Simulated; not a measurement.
# Si/CeO2/CoSi2: a contact from a semiconductor to a metal, part 2 of 2

Aim: where the metal's Fermi level sits in the semiconductor's gap in Si/CeO2/CoSi2, and what the stack passes. The semiconductor is Si diamond(111), undoped, with its far face capped by hydrogen, and the metal is CoSi2 fluorite(111) turned by 180 degrees (type B), with CeO2 fluorite(111) between them (whole trilayers). After relaxation the nearest pair at the metal is Si–O at 1.70 Å, along the normal. The common net has a side of 3.868 Å, which strains the semiconductor by +0.0 %, the layer between by +0.2 % and the metal by +2.1 %, against typed lattice constants near PBE's. The first steps treat the bulk crystals alone.

PBE DFT, plane waves, PAW files (the session's first sound run).

So far. Step 4 (Relaxation): The largest force component on a free atom ends at 0.015 eV/Å. At one or more of this run's solves the program warned of density in the dipole ramp over its bound, where dipole, forces and levels can be off. Step 5 (T(E) from the semiconductor into the metal, atomic …): The semiconductor's channels close between -0.45 and +0.20 eV. In the worse lead the potential repeats within 29 meV, which the program flags as too much for a lead, so the lead is short or a field runs through it.

### Step 6. The contact's transmission, atomic planes in the barrier 12, gap between the electrodes 15.31 Å

System of this step: Si/CeO2/CoSi2. The cell holds 60 atoms: 38 Si, 8 O, 4 Ce, 9 Co and 1 H. Cell: a = 3.868 Å, b = 3.868 Å, c = 99.739 Å, α = 90.0°, β = 90.0°, γ = 120.0°. Regions: left electrode, 20 atoms (20 Si); barrier, 12 atoms (8 O and 4 Ce); right electrode, 27 atoms (18 Si and 9 Co). Vacuum lies along c.

A thicker layer between them.

Contents of input.yaml:

```yaml
crystal:
  lattice:
    - [3.868, 0.0, 0.0]
    - [-1.934, 3.3497862618, 0.0]
    - [0.0, 0.0, 99.7391034991]
  atoms:
    - { symbol: Si, position: [0.66666667, 0.33333333, 0.1554054474] }
    - { symbol: Si, position: [0.0, 0.0, 0.1633211843] }
    - { symbol: Si, position: [0.0, 0.0, 0.187068395] }
    - { symbol: Si, position: [0.33333333, 0.66666667, 0.1949841319] }
    - { symbol: Si, position: [0.33333333, 0.66666667, 0.2187313426] }
    - { symbol: Si, position: [0.66666667, 0.33333333, 0.2266470795] }
    - { symbol: Si, position: [0.66666667, 0.33333333, 0.2503942903] }
    - { symbol: Si, position: [0.0, 0.0, 0.2583100272] }
[... 48 atom lines left out ...]
    - { symbol: Si, position: [0.0, 0.0, 0.8449204814] }
    - { symbol: Co, position: [0.66666667, 0.33333333, 0.8522771355] }
    - { symbol: Si, position: [0.33333333, 0.66666667, 0.8596337895] }
    - { symbol: H, position: [0.66666667, 0.33333333, 0.1403662105] }
kpoints:
  mp_grid: { grid: [8, 8, 1] }
scf:
  occupations: { method: fermi_dirac, width: 0.1 }
  max_iter: 150
hamiltonian:
  xc: pbe
efield:
  axis: 3
  dipole_correction: true
output:
  transmission:
    kmesh: [12, 12]
    e_range: [-2.5, 2.5]
    de: 0.05
    leads: [[8, 10], [45, 48]]
  dos: { projected: true, e_range: [-6, 5], de: 0.05 }
  write_potential: true
  write_density: true
  volumetric_format: npy
```

The run is started by

```
> dft run input.yaml --threads 8 --pin off --max-ram 24576MiB --backend cpu --events-out ev --progress --plain --runs-dir out
```

Elapsed: 4.8 min, on 8 threads of Arm Neoverse V2, shared host; peak memory 12 GiB.

This step gave:

```
free energy                      : -101186.7674 eV
Fermi energy                     : 5.878 eV
potential step in the lower lead : 29 meV
potential step in the upper lead : 9.4 meV
work function, lower face        : 4.239 eV
dipole moment                    : -0.05160 e·Å
dipole field                     : -0.007226 V/Å
```

One spin. Transmission, zone mean against energy, zero at the Fermi level:

```
energy (eV)  transmission, zone mean
      -2.50                   0.0739
      -2.35                  0.00681
      -2.25                   0.0654
      -2.10                   0.0308
      -1.95                   4.4e-5
      -1.80                   1.5e-5
      -1.70                   5.2e-6
      -1.55                   1.8e-6
      -1.40                   3.7e-7
      -1.30                   2.5e-7
      -1.15                   7.3e-8
      -1.00                   3.4e-8
      -0.90                   2.5e-8
      -0.75                   1.5e-8
      -0.60                   7.1e-9
      -0.45                  3.3e-14
      -0.35                        0
      -0.20                        0
      -0.05                        0
       0.00                        0
       0.05                        0
       0.20                        0
       0.35                  0.00103
       0.45                   0.0217
       0.55                    0.116
       0.60                   0.0107
       0.70                   0.0511
       0.75                  0.00133
       0.90                  0.00114
       1.00                   0.0400
       1.15                   6.1e-5
       1.30                   1.7e-5
       1.40                   9.4e-6
       1.55                   1.1e-5
       1.70                   7.6e-6
       1.80                   6.3e-6
       1.95                   1.2e-5
       2.10                   6.9e-6
       2.25                   1.0e-5
       2.35                   1.9e-5
       2.50                   7.7e-5
```

One spin. Open channels, zone mean against energy, zero at the Fermi level:

| energy (eV) | lower lead | upper lead |
| --- | --- | --- |
| -2.50 | 1.72 | 1.40 |
| -2.35 | 1.55 | 1.19 |
| -2.25 | 1.55 | 1.23 |
| -2.10 | 1.51 | 1.59 |
| -1.95 | 1.30 | 1.41 |
| -1.80 | 1.34 | 2.10 |
| -1.70 | 1.22 | 1.88 |
| -1.55 | 0.938 | 1.98 |
| -1.40 | 0.771 | 1.24 |
| -1.30 | 0.604 | 1.36 |
| -1.15 | 0.562 | 1.67 |
| -1.00 | 0.312 | 1.63 |
| -0.90 | 0.312 | 1.59 |
| -0.75 | 0.146 | 1.88 |
| -0.60 | 0.146 | 1.94 |
| -0.45 | 0.0139 | 1.79 |
| -0.35 | 0 | 1.79 |
| -0.20 | 0 | 1.60 |
| -0.05 | 0 | 1.35 |
| 0.00 | 0 | 1.27 |
| 0.05 | 0 | 1.27 |
| 0.20 | 0.0417 | 1.23 |
| 0.35 | 0.125 | 1.02 |
| 0.45 | 0.208 | 0.986 |
| 0.60 | 0.333 | 0.986 |
| 0.75 | 0.5 | 0.736 |
| 0.90 | 0.75 | 0.639 |
| 1.00 | 0.833 | 0.597 |
| 1.15 | 1.03 | 0.597 |
| 1.30 | 1.36 | 0.556 |
| 1.40 | 1.40 | 0.569 |
| 1.55 | 1.74 | 0.799 |
| 1.70 | 1.99 | 0.924 |
| 1.80 | 2.07 | 0.965 |
| 1.95 | 2.24 | 1.30 |
| 2.10 | 2.28 | 1.47 |
| 2.25 | 1.95 | 1.62 |
| 2.35 | 1.83 | 1.92 |
| 2.50 | 1.87 | 1.83 |

Projected DOS an atom over height of the atomic layer and energy from the Fermi level. Layers: H Si Si Si Si Si Si Si Si Si Si Si Si Si Si Si Si Si Si Si Si O Ce O O Ce O O Ce O O Ce O Si Co Si Si Co Si Si Co Si Si Co Si Si Co Si Si Co Si Si Co Si Si Co Si Si Co Si; projections on atoms miss part of the total, and the computed bands can run out at the top of the range; a column is the mean of 4 neighbouring layers, the last of those left over.

Values in states/eV, 22 rows by 15 columns, each cell a mean:
```
 0.5  0.6  0.6  0.6  0.6  0.2  0.0  0.0  0.2  0.5  0.6  0.6  0.6  0.6  0.4
 0.4  0.7  0.7  0.7  0.6  0.2  0.0  0.0  0.1  0.3  0.4  0.4  0.3  0.4  0.3
 0.2  0.3  0.3  0.4  0.5  0.3  0.3  0.6  0.1  0.2  0.1  0.1  0.1  0.2  0.4
 0.1  0.2  0.2  0.2  0.3  0.5  2.0  3.1  0.2  0.2  0.1  0.1  0.1  0.1  0.2
 0.0  0.1  0.1  0.2  0.2  4.9  5.3 10.4  0.2  0.2  0.2  0.2  0.2  0.2  0.2
 0.0  0.0  0.0  0.1  0.1  3.8  1.9  4.0  0.2  0.3  0.3  0.3  0.3  0.3  0.4
 0.0  0.0  0.0  0.0  0.0  0.1  0.1  0.2  0.3  0.5  0.5  0.4  0.4  0.6  0.7
 0.0  0.1  0.0  0.0  0.0  0.0  0.0  0.0  0.5  0.7  1.0  0.8  0.7  1.0  0.7
 0.1  0.2  0.2  0.1  0.1  0.0  0.0  0.0  0.5  0.6  1.1  0.7  0.7  1.1  0.8
 0.2  0.3  0.3  0.3  0.2  0.1  0.0  0.0  1.3  1.0  1.8  1.0  1.0  1.9  1.5
 0.4  0.6  0.6  0.6  0.5  0.1  0.0  0.0  1.3  1.4  2.4  1.3  1.3  2.4  1.1
 0.5  0.6  0.6  0.6  0.6  0.2  1.1  0.3  0.9  0.8  1.4  0.8  0.8  1.3  0.8
 0.6  0.7  0.7  0.7  0.8  0.3  1.7  0.7  0.5  0.5  0.8  0.5  0.5  0.8  0.7
 0.6  0.7  0.7  0.7  0.7  0.5  1.6  1.1  0.5  0.5  0.7  0.5  0.5  0.7  0.6
 0.5  0.7  0.8  0.8  0.7  0.5  1.2  0.9  0.4  0.5  0.6  0.6  0.5  0.6  0.5
 0.5  0.6  0.5  0.5  0.6  0.6  1.1  1.3  0.7  0.9  1.1  0.9  0.9  1.1  0.8
 0.4  0.5  0.6  0.6  0.6  1.0  1.0  1.1  0.7  0.9  1.0  0.9  0.9  0.9  0.6
 0.7  0.5  0.5  0.6  0.5  1.2  1.1  1.4  0.5  0.5  0.4  0.4  0.4  0.4  0.4
 0.2  0.2  0.3  0.3  0.3  0.7  1.2  1.1  0.4  0.4  0.4  0.5  0.5  0.4  0.3
 0.1  0.1  0.1  0.1  0.2  0.6  0.6  0.6  0.8  0.3  0.2  0.2  0.2  0.2  0.2
 0.1  0.2  0.1  0.1  0.3  1.4  0.2  0.4  0.8  0.3  0.3  0.3  0.3  0.3  0.3
 0.1  0.2  0.2  0.2  0.3  0.9  0.1  0.3  0.7  0.2  0.2  0.2  0.2  0.2  0.2
```
Columns: height of the atomic layer (Å) from 16.1 to 84.4 (not evenly spaced); rows upwards: energy from the Fermi level (eV) from -6 to 2.2.

The semiconductor's channels close between -0.45 and +0.20 eV. In the worse lead the potential repeats within 29 meV, which the program flags as too much for a lead, so the lead is short or a field runs through it.

### Step 7. What came out

```yaml
valence_edge_of_the_semiconductor_lead_against_the_fermi_level_9_planes: -0.45 eV
conduction_edge_of_the_semiconductor_lead_against_the_fermi_level_9_planes: +0.20 eV
valence_edge_of_the_semiconductor_lead_against_the_fermi_level_12_planes: -0.45 eV
conduction_edge_of_the_semiconductor_lead_against_the_fermi_level_12_planes: +0.20 eV
```

**Reading.** The metal's Fermi level lies in the gap of the semiconductor, 0.20 eV under the first conduction channel and 0.45 eV over the last valence one, as read in the lead, away from the contact; bands can bend on the way there. The edges are read from the typed mesh and energy grid, to 0.05 eV at best; the semiconductor's potential still steps by 29 meV a period, so they depend on where the lead is cut. Adding 3 atomic planes to the layer under the metal moves the conduction edge by +0.00 eV, about one grid step or less. The semiconductor is undoped and only a few nanometres thick, with its far face capped by hydrogen. A semilocal functional narrows gaps, and the two barriers add up to the gap, so their sum is too small. No spin-orbit coupling, phonons, disorder or image charges enter; the interfaces are ordered, one cell wide and lattice-matched by strain. Semilocal gaps are too small, which can bring a band edge of the barrier nearer to the Fermi level than it is.

[Logs are printed without paths, hosts, clocks, repeated set-up lines and the standing remarks that a program may print on its own settings, such as how far it seeks lower states.]

[Hosts, paths, dates, database ids (printed as entryN), source tags and the programs' standing remarks are cut or masked in the printed files.]
